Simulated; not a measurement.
# Minibands of GaN/AlN superlattices, part 5 of 7

Aim: gap, minibands and decay constants of GaN/AlN superlattices of several periods. The crystals are GaN zinc blende(001) and AlN zinc blende(001), on a common net of side 3.217 Å (+0.0 % and +3.4 % against typed lattice constants near PBE's). Layer spacings come from each crystal relaxed along the normal on that net, and the joins take bond lengths estimated from both crystals. The stacks are then relaxed. The first steps treat the bulk crystals alone.

PBE DFT, plane waves, PAW files (the session's first sound run).

So far, gap on path (eV): step 3 (the bulk crystal and its band edges, strain 0, crystal GaN zinc blende(001)) 1.54; step 5 (band edges, strain 0.0341, crystal AlN zinc blende(001)) 2.96; step 7 (band edges of the superlattice, atomic layers of each crystal 2×2, k-mesh 8×8×6) 2.57; step 10 (band edges of the superlattice, atomic layers of each crystal 4×4, k-mesh 8×8×4) 2.45; step 13 (band edges of the superlattice, atomic layers of each crystal 6×6, k-mesh 8×8×2) 2.39.

## Step 16: Band edges of the superlattice, atomic layers of each crystal 8×8, k-mesh 8×8×2

Another period, with its own band edges.

The input, input.yaml:

```yaml
crystal:
  lattice:
    - [3.2173358544, 0.0, 0.0]
    - [0.0, 3.2173358544, 0.0]
    - [0.0, 0.0, 17.5631772788]
  atoms:
    - { symbol: "N", position: [0.5, 0.0, -0.001671192] }
    - { symbol: Ga, position: [0.5, 0.5, 0.0637243022] }
    - { symbol: "N", position: [0.0, 0.5, 0.1286042807] }
    - { symbol: Ga, position: [0.0, 0.0, 0.1933159848] }
    - { symbol: "N", position: [0.5, 0.0, 0.2580478676] }
    - { symbol: Ga, position: [0.5, 0.5, 0.3227774152] }
    - { symbol: "N", position: [0.0, 0.5, 0.3874824319] }
    - { symbol: Ga, position: [0.0, 0.0, 0.452350534] }
    - { symbol: "N", position: [0.5, 0.0, 0.5177313592] }
    - { symbol: Al, position: [0.5, 0.5, 0.5772547871] }
    - { symbol: "N", position: [0.0, 0.5, 0.6374177259] }
    - { symbol: Al, position: [0.0, 0.0, 0.6977227424] }
    - { symbol: "N", position: [0.5, 0.0, 0.7580118629] }
    - { symbol: Al, position: [0.5, 0.5, 0.8183033375] }
    - { symbol: "N", position: [0.0, 0.5, 0.8786146634] }
    - { symbol: Al, position: [0.0, 0.0, 0.9387899944] }
kpoints:
  mp_grid: { grid: [8, 8, 2] }
  band_path: { path: [VBM, CBM], npoints: 24 }
scf:
  occupations: { method: fixed }
  max_iter: 120
hamiltonian:
  xc: pbe
output:
  eigenvalues: true
  write_potential: true
  write_density: true
  volumetric_format: npy
```

Launch:

```
dft run input.yaml --threads 8 --pin off --max-ram 20480MiB --backend cpu --events-out ev --progress --plain --runs-dir out
```

Numbers of over 12 decimals in the logs are rounded to 6 here.

The program printed:

```text
[...]
Crystal: 16 atoms, lattice volume = 181.801 Å³
Basis set: ecut = 420 eV, 3539 PW (Γ)
Bands: 68, of which v1, the nominal top of the filled ones, is band 52 counted from 1 (51 counted from 0)
Symmetry: 4 space group operations
[...]
k-points: 50 of 128
[...]
--- Band table (eV; the first three rows and the last of 50) ---
  k-point 0: bands = [... 48 lower, 7.5106, 7.9972, 8.0337, 8.0337, 10.2941, 11.0764, 11.7607, 11.9914, ... 12 higher]
  k-point 1: bands = [... 48 lower, 7.5974, 7.7281, 8.0212, 8.0212, 10.5151, 11.1277, 11.2833, 11.6191, ... 12 higher]
  k-point 2: bands = [... 48 lower, 7.5896, 7.7299, 7.8603, 8.0005, 11.0196, 11.6020, 12.0515, 12.4219, ... 12 higher]
  k-point 49: bands = [... 48 lower, 5.7616, 5.7900, 5.7900, 5.8328, 11.4152, 11.5157, 11.7689, 11.8429, ... 12 higher]
[key lines of the parts left out:]
SCF converged after 7 iterations
Free energy (F): -20368.340283 eV
Fermi energy:    8.033714 eV
```

Elapsed: 27 s, on 8 threads of Arm Neoverse V2, shared host; peak memory 1.2 GiB; 3.6 min of CPU time.

Levels at VBM (eV): -5.53, -4.72, -4.42, -3.25, -3.18, -2.53, -2.53, -2.25, -2.25, -2.18, -2.18, -1.52, -1.52, -1.45, -1.45, -1.44, -1.44, -0.76, -0.76, -0.52, -0.52, -0.04, 0.00, 0.00, 2.26, 3.04, 3.73, 3.96, 3.97, 4.05, 5.16, 5.18, 6.74, 6.99, 7.30.

The searched edges give 2.26 eV, as on the mesh.

For the gap on path, step 7 gave 2.57 eV; this run, with 16 atoms and atomic layers of each crystal 8×8, gives 2.26 eV.

## Step 17: Minibands and complex bands along the stacking, atomic layers of each crystal 8×8, k-mesh 8×8×2

This step: PBE DFT, plane waves, PAW files; complex bands by layer matching along the plane's normal.

The whole cell is now the period, so open channels are minibands and Im kz is the decay through the stack.

input.yaml, as its differences from that of step 16:

```diff
@@ -24,3 +24,2 @@
   mp_grid: { grid: [8, 8, 2] }
-  band_path: { path: [VBM, CBM], npoints: 24 }
 scf:
@@ -32,4 +31,6 @@
   eigenvalues: true
-  write_potential: true
-  write_density: true
-  volumetric_format: npy
+  transmission:
+    leads: [[0, 0]]
+    kpoints: [[0.0, 0.0], [0.5, 0.0]]
+    e_range: [-1.5, 3.76]
+    de: 0.08
```

The program printed:

```text
[...]
Crystal: 16 atoms, lattice volume = 181.801 Å³
Basis set: ecut = 420 eV, 3539 PW (Γ)
Bands: 68, of which v1, the nominal top of the filled ones, is band 52 counted from 1 (51 counted from 0)
Symmetry: 4 space group operations
[...]
k-points: 50 of 128
[...]
k-point 49: bands = [... 48 lower, 5.7616, 5.7900, 5.7900, 5.8328, 11.4152, 11.5157, 11.7689, 11.8429, ... 12 higher]
--- Transmission ---
  basis      : 89 plane waves across, 23 finite elements along
  points     : 2, as listed
[...]
crystal 0  : N8Al4Ga4, at the sites [0, 0], period 17.5632 Å: whole cells are its period
[...]
channels       : 0.000000e0 a spin
[...]
slowest decay  : 0.1837 /Å at (0.0000, 0.0000)
[key lines of the parts left out:]
SCF converged after 7 iterations
Free energy (F): -20368.340283 eV
Fermi energy:    8.033714 eV
```

It took 9.1 s on 8 threads; peak memory 1.1 GiB; 67 s of CPU time.

Lower lead, k parallel (0, 0); values up to 1.026 1/Å, a degenerate pair printed once or twice; energies at which all values exceed this have no row. Im kz of the slowest decaying states against energy, zero at the highest filled level on the SCF mesh:

| energy (eV) | decay 1 (Å⁻¹) | decay 2 (Å⁻¹) | decay 3 (Å⁻¹) | decay 4 (Å⁻¹) |
| --- | --- | --- | --- | --- |
| -1.50 | 0.0161 | 0.0161 | 0.796 | - |
| -1.26 | 0.775 | - | - | - |
| -1.02 | 0.0159 | 0.0159 | 0.754 | - |
| -0.70 | 0.0400 | 0.0569 | 0.0569 | 0.725 |
| -0.46 | 0.0522 | 0.703 | - | - |
| -0.22 | 0.165 | 0.680 | - | - |
| 0.02 | 0.0605 | 0.133 | 0.133 | 0.657 |
| 0.10 | 0.0906 | 0.233 | 0.233 | 0.649 |
| 0.34 | 0.139 | 0.354 | 0.625 | - |
| 0.58 | 0.164 | 0.428 | 0.428 | 0.599 |
| 0.82 | 0.178 | 0.483 | 0.573 | - |
| 1.06 | 0.184 | 0.528 | 0.528 | 0.545 |
| 1.38 | 0.179 | 0.504 | 0.577 | 0.577 |
| 1.62 | 0.167 | 0.471 | 0.607 | 0.607 |
| 1.86 | 0.143 | 0.435 | 0.633 | 0.633 |
| 2.18 | 0.0725 | 0.379 | 0.663 | 0.663 |
| 2.42 | 0.330 | 0.683 | 0.683 | - |
| 2.66 | 0.0723 | 0.268 | 0.700 | 0.700 |
| 2.90 | 0.0797 | 0.177 | 0.715 | 0.715 |
| 3.14 | 0.0583 | 0.0750 | 0.728 | 0.728 |
| 3.46 | 0.0825 | 0.743 | 0.743 | - |
| 3.70 | 0.753 | 0.753 | 1.00 | - |

At the listed wavevectors the last open channel is at -0.06 eV and the next at +2.34 eV on the grid. At +1.14 eV, the grid energy nearest the filling level (the middle of the gap on the SCF mesh), the slowest state at the listed wavevectors decays with κ = 0.184 Å⁻¹, its amplitude falling by e over 5.4 Å.

## Step 18: Relaxing the interfaces, stack GaN 10 / AlN 10, atomic layers of each crystal 10×10

This step: PBE DFT, plane waves, PAW files.

System of this step: GaN (10) / AlN (10). The cell holds 20 atoms: 10 N, 5 Ga and 5 Al. Its edges and angles: a = 3.217 Å, b = 3.217 Å, c = 21.954 Å, α = 90.0°, β = 90.0°, γ = 90.0°. Regions: 0: GaN, 10 atoms (5 N and 5 Ga); 1: AlN, 10 atoms (5 N and 5 Al). The structure's axis is c.

The stack is relaxed at a fixed cell, since the spacings at the joins were only estimated. The total length stays as laid.

The input, input.yaml:

```yaml
crystal:
  lattice:
    - [3.2173358544, 0.0, 0.0]
    - [0.0, 3.2173358544, 0.0]
    - [0.0, 0.0, 21.9537464448]
  atoms:
    - { symbol: "N", position: [0.5, 0.0, 0.0] }
    - { symbol: Ga, position: [0.5, 0.5, 0.0517782226] }
    - { symbol: "N", position: [0.0, 0.5, 0.1035564451] }
    - { symbol: Ga, position: [0.0, 0.0, 0.1553346677] }
    - { symbol: "N", position: [0.5, 0.0, 0.2071128903] }
    - { symbol: Ga, position: [0.5, 0.5, 0.2588911128] }
    - { symbol: "N", position: [0.0, 0.5, 0.3106693354] }
    - { symbol: Ga, position: [0.0, 0.0, 0.362447558] }
    - { symbol: "N", position: [0.5, 0.0, 0.4142257805] }
    - { symbol: Ga, position: [0.5, 0.5, 0.4660040031] }
    - { symbol: "N", position: [0.0, 0.5, 0.5164264366] }
    - { symbol: Al, position: [0.0, 0.0, 0.5646441117] }
    - { symbol: "N", position: [0.5, 0.0, 0.6128617868] }
    - { symbol: Al, position: [0.5, 0.5, 0.6610794619] }
    - { symbol: "N", position: [0.0, 0.5, 0.709297137] }
    - { symbol: Al, position: [0.0, 0.0, 0.7575148121] }
    - { symbol: "N", position: [0.5, 0.0, 0.8057324872] }
    - { symbol: Al, position: [0.5, 0.5, 0.8539501623] }
    - { symbol: "N", position: [0.0, 0.5, 0.9021678374] }
    - { symbol: Al, position: [0.0, 0.0, 0.9503855125] }
kpoints:
  mp_grid: { grid: [8, 8, 2] }
scf:
  occupations: { method: fixed }
  max_iter: 120
hamiltonian:
  xc: pbe
output:
  eigenvalues: false
  forces: true
relax:
  f_tol: 0.02
  max_steps: 40
```

The program printed:

```text
[...]
Crystal: 20 atoms, lattice volume = 227.249 Å³
Basis set: ecut = 420 eV, 4457 PW (Γ), exchange–correlation on 48×48×300 points (8 copies of the dense FFT grid, shifted against one another)
Bands: 85, of which v1, the nominal top of the filled ones, is band 65 counted from 1 (64 counted from 0)
Symmetry: 4 space group operations
[...]
k-points: 50 of 128
[...]
- { symbol: N, position: [0.0, 0.5, 0.517736] }
    - { symbol: Al, position: [0.0, 0.0, 0.565363] }
    - { symbol: N, position: [0.5, 0.0, 0.613488] }
    - { symbol: Al, position: [0.5, 0.5, 0.661720] }
    - { symbol: N, position: [0.0, 0.5, 0.709951] }
    - { symbol: Al, position: [0.0, 0.0, 0.758179] }
    - { symbol: N, position: [0.5, 0.0, 0.806413] }
    - { symbol: Al, position: [0.5, 0.5, 0.854647] }
    - { symbol: N, position: [0.0, 0.5, 0.902890] }
    - { symbol: Al, position: [0.0, 0.0, 0.951030] }
[...]
[key lines of the parts left out:]
SCF converged after 3 iterations
Free energy (F): -25460.422580 eV
Fermi energy:    8.079552 eV
```

Elapsed: 23 s, on 8 threads; peak memory 1.4 GiB.

The largest force component on a free atom ends at 0.0046 eV/Å.

## Step 19: Band edges of the superlattice, atomic layers of each crystal 10×10, k-mesh 8×8×2

Another period, with its own band edges.

The input, input.yaml:

```yaml
crystal:
  lattice:
    - [3.2173358544, 0.0, 0.0]
    - [0.0, 3.2173358544, 0.0]
    - [0.0, 0.0, 21.9537464448]
  atoms:
    - { symbol: "N", position: [0.5, 0.0, -0.001323982] }
    - { symbol: Ga, position: [0.5, 0.5, 0.0509780515] }
    - { symbol: "N", position: [0.0, 0.5, 0.1028799597] }
    - { symbol: Ga, position: [0.0, 0.0, 0.1546516522] }
    - { symbol: "N", position: [0.5, 0.0, 0.2064384324] }
    - { symbol: Ga, position: [0.5, 0.5, 0.2582254708] }
    - { symbol: "N", position: [0.0, 0.5, 0.3100148677] }
    - { symbol: Ga, position: [0.0, 0.0, 0.3617934812] }
    - { symbol: "N", position: [0.5, 0.0, 0.4135574601] }
    - { symbol: Ga, position: [0.5, 0.5, 0.4654473201] }
    - { symbol: "N", position: [0.0, 0.5, 0.5177364293] }
    - { symbol: Al, position: [0.0, 0.0, 0.5653632213] }
    - { symbol: "N", position: [0.5, 0.0, 0.6134878443] }
    - { symbol: Al, position: [0.5, 0.5, 0.6617196204] }
    - { symbol: "N", position: [0.0, 0.5, 0.7099506866] }
    - { symbol: Al, position: [0.0, 0.0, 0.758179421] }
    - { symbol: "N", position: [0.5, 0.0, 0.8064133145] }
    - { symbol: Al, position: [0.5, 0.5, 0.8546470248] }
    - { symbol: "N", position: [0.0, 0.5, 0.9028895854] }
    - { symbol: Al, position: [0.0, 0.0, 0.9510299] }
kpoints:
  mp_grid: { grid: [8, 8, 2] }
  band_path: { path: [VBM, CBM], npoints: 24 }
scf:
  occupations: { method: fixed }
  max_iter: 120
hamiltonian:
  xc: pbe
output:
  eigenvalues: true
  write_potential: true
  write_density: true
  volumetric_format: npy
```

The program printed:

```text
[...]
Crystal: 20 atoms, lattice volume = 227.249 Å³
Basis set: ecut = 420 eV, 4457 PW (Γ)
Bands: 85, of which v1, the nominal top of the filled ones, is band 65 counted from 1 (64 counted from 0)
Symmetry: 4 space group operations
[...]
k-points: 50 of 128
[...]
--- Band table (eV; the first three rows and the last of 50) ---
  k-point 0: bands = [... 61 lower, 7.6826, 8.0159, 8.0795, 8.0796, 10.2319, 10.9967, 11.3831, 11.6352, ... 16 higher]
  k-point 1: bands = [... 61 lower, 7.7083, 7.8644, 8.0765, 8.0765, 10.3310, 11.0244, 11.0920, 11.5131, ... 16 higher]
  k-point 2: bands = [... 61 lower, 7.6756, 7.8303, 7.9248, 8.0450, 10.9572, 11.5162, 11.7252, 12.1582, ... 16 higher]
  k-point 49: bands = [... 61 lower, 5.8426, 5.8605, 5.8624, 5.8624, 11.3221, 11.3223, 11.6775, 11.6776, ... 16 higher]
[key lines of the parts left out:]
SCF converged after 7 iterations
Free energy (F): -25460.422528 eV
Fermi energy:    8.079590 eV
```

Elapsed: 52 s, on 8 threads; peak memory 1.6 GiB.

Levels at VBM (eV): -5.63, -5.01, -4.63, -3.93, -3.81, -2.59, -2.58, -2.58, -2.57, -2.39, -2.39, -2.32, -2.32, -1.89, -1.89, -1.82, -1.82, -1.23, -1.23, -1.14, -1.12, -1.12, -1.11, -0.70, -0.70, -0.40, -0.40, -0.06, 0.00, 0.00, 2.15, 2.92, 3.30, 3.56, 3.73, 3.74, 4.58, 4.59, 5.00, 5.14.

The searched edges give 2.15 eV, as on the mesh.

Between step 7 and this run (20 atoms and atomic layers of each crystal 10×10) the value for the gap on path moves from 2.57 eV to 2.15 eV.

## Step 20: Minibands and complex bands along the stacking, atomic layers of each crystal 10×10, k-mesh 8×8×2

This step: PBE DFT, plane waves, PAW files; complex bands by layer matching along the plane's normal.

The whole cell is now the period, so open channels are minibands and Im kz is the decay through the stack.

input.yaml, as its differences from that of step 19:

```diff
@@ -28,3 +28,2 @@
   mp_grid: { grid: [8, 8, 2] }
-  band_path: { path: [VBM, CBM], npoints: 24 }
 scf:
@@ -36,4 +35,6 @@
   eigenvalues: true
-  write_potential: true
-  write_density: true
-  volumetric_format: npy
+  transmission:
+    leads: [[0, 0]]
+    kpoints: [[0.0, 0.0], [0.5, 0.0]]
+    e_range: [-1.5, 3.65]
+    de: 0.07
```

The program printed:

```text
[...]
Crystal: 20 atoms, lattice volume = 227.249 Å³
Basis set: ecut = 420 eV, 4457 PW (Γ)
Bands: 85, of which v1, the nominal top of the filled ones, is band 65 counted from 1 (64 counted from 0)
Symmetry: 4 space group operations
[...]
k-points: 50 of 128
[...]
k-point 49: bands = [... 61 lower, 5.8426, 5.8605, 5.8624, 5.8624, 11.3221, 11.3223, 11.6775, 11.6776, ... 16 higher]
--- Transmission ---
  basis      : 89 plane waves across, 28 finite elements along
  points     : 2, as listed
[...]
crystal 0  : N10Al5Ga5, at the sites [0, 0], period 21.9537 Å: whole cells are its period
[...]
channels       : 0.000000e0 a spin
[...]
slowest decay  : 0.1837 /Å at (0.0000, 0.0000)
[key lines of the parts left out:]
SCF converged after 7 iterations
Free energy (F): -25460.422528 eV
Fermi energy:    8.079590 eV
```

Elapsed: 16 s, on 8 threads; peak memory 1.5 GiB.

At the listed wavevectors the last open channel is at -0.10 eV and the next at +2.21 eV on the grid. At +1.09 eV, the grid energy nearest the filling level (the middle of the gap on the SCF mesh), the slowest state at the listed wavevectors decays with κ = 0.184 Å⁻¹, its amplitude falling by e over 5.4 Å.

## Step 21: Relaxation, stack GaN 12 / AlN 12, atomic layers of each crystal 12×12

This step: PBE DFT, plane waves, PAW files.

System of this step: GaN (12) / AlN (12). The cell holds 24 atoms: 12 N, 6 Ga and 6 Al. Cell: a = 3.217 Å, b = 3.217 Å, c = 26.344 Å, α = 90.0°, β = 90.0°, γ = 90.0°. Regions: 0: GaN, 12 atoms (6 N and 6 Ga); 1: AlN, 12 atoms (6 N and 6 Al). The structure's axis is c.

The stack is relaxed at a fixed cell, since the spacings at the joins were only estimated. The total length stays as laid.

The input, input.yaml:

```yaml
crystal:
  lattice:
    - [3.2173358544, 0.0, 0.0]
    - [0.0, 3.2173358544, 0.0]
    - [0.0, 0.0, 26.3443156107]
  atoms:
    - { symbol: "N", position: [0.5, 0.0, 0.0] }
    - { symbol: Ga, position: [0.5, 0.5, 0.0431488138] }
    - { symbol: "N", position: [0.0, 0.5, 0.0862976276] }
    - { symbol: Ga, position: [0.0, 0.0, 0.1294464415] }
    - { symbol: "N", position: [0.5, 0.0, 0.1725952553] }
    - { symbol: Ga, position: [0.5, 0.5, 0.2157440691] }
    - { symbol: "N", position: [0.0, 0.5, 0.2588928829] }
    - { symbol: Ga, position: [0.0, 0.0, 0.3020416968] }
    - { symbol: "N", position: [0.5, 0.0, 0.3451905106] }
    - { symbol: Ga, position: [0.5, 0.5, 0.3883393244] }
    - { symbol: "N", position: [0.0, 0.5, 0.4314881382] }
    - { symbol: Ga, position: [0.0, 0.0, 0.4746369521] }
    - { symbol: "N", position: [0.5, 0.0, 0.5166559339] }
    - { symbol: Al, position: [0.5, 0.5, 0.5568376046] }
    - { symbol: "N", position: [0.0, 0.5, 0.5970192752] }
    - { symbol: Al, position: [0.0, 0.0, 0.6372009459] }
    - { symbol: "N", position: [0.5, 0.0, 0.6773826165] }
    - { symbol: Al, position: [0.5, 0.5, 0.7175642872] }
    - { symbol: "N", position: [0.0, 0.5, 0.7577459578] }
    - { symbol: Al, position: [0.0, 0.0, 0.7979276285] }
    - { symbol: "N", position: [0.5, 0.0, 0.8381092991] }
    - { symbol: Al, position: [0.5, 0.5, 0.8782909698] }
    - { symbol: "N", position: [0.0, 0.5, 0.9184726405] }
    - { symbol: Al, position: [0.0, 0.0, 0.9586543111] }
kpoints:
  mp_grid: { grid: [8, 8, 2] }
scf:
  occupations: { method: fixed }
  max_iter: 120
hamiltonian:
  xc: pbe
output:
  eigenvalues: false
  forces: true
relax:
  f_tol: 0.02
  max_steps: 40
```

The program printed:

```text
[...]
Crystal: 24 atoms, lattice volume = 272.697 Å³
Basis set: ecut = 420 eV, 5345 PW (Γ), exchange–correlation on 48×48×360 points (8 copies of the dense FFT grid, shifted against one another)
Bands: 102, of which v1, the nominal top of the filled ones, is band 78 counted from 1 (77 counted from 0)
Symmetry: 4 space group operations
[...]
k-points: 50 of 128
[...]
- { symbol: N, position: [0.0, 0.5, 0.597533] }
    - { symbol: Al, position: [0.0, 0.0, 0.637723] }
    - { symbol: N, position: [0.5, 0.0, 0.677913] }
    - { symbol: Al, position: [0.5, 0.5, 0.718099] }
    - { symbol: N, position: [0.0, 0.5, 0.758292] }
    - { symbol: Al, position: [0.0, 0.0, 0.798484] }
    - { symbol: N, position: [0.5, 0.0, 0.838679] }
    - { symbol: Al, position: [0.5, 0.5, 0.878874] }
    - { symbol: N, position: [0.0, 0.5, 0.919076] }
    - { symbol: Al, position: [0.0, 0.0, 0.959194] }
[...]
[key lines of the parts left out:]
SCF converged after 3 iterations
Free energy (F): -30552.505104 eV
Fermi energy:    8.111873 eV
```

Elapsed: 38 s, on 8 threads; peak memory 1.9 GiB; 4.9 min of CPU time.

The largest force component on a free atom ends at 0.0045 eV/Å.

(Part 5 of 7 ends here.)

[Logs are printed without paths, hosts, clocks, repeated set-up lines and the standing remarks that a program may print on its own settings, such as how far it seeks lower states.]

[Hosts, paths, dates, database ids (printed as entryN), source tags and the programs' standing remarks are cut or masked in the printed files.]
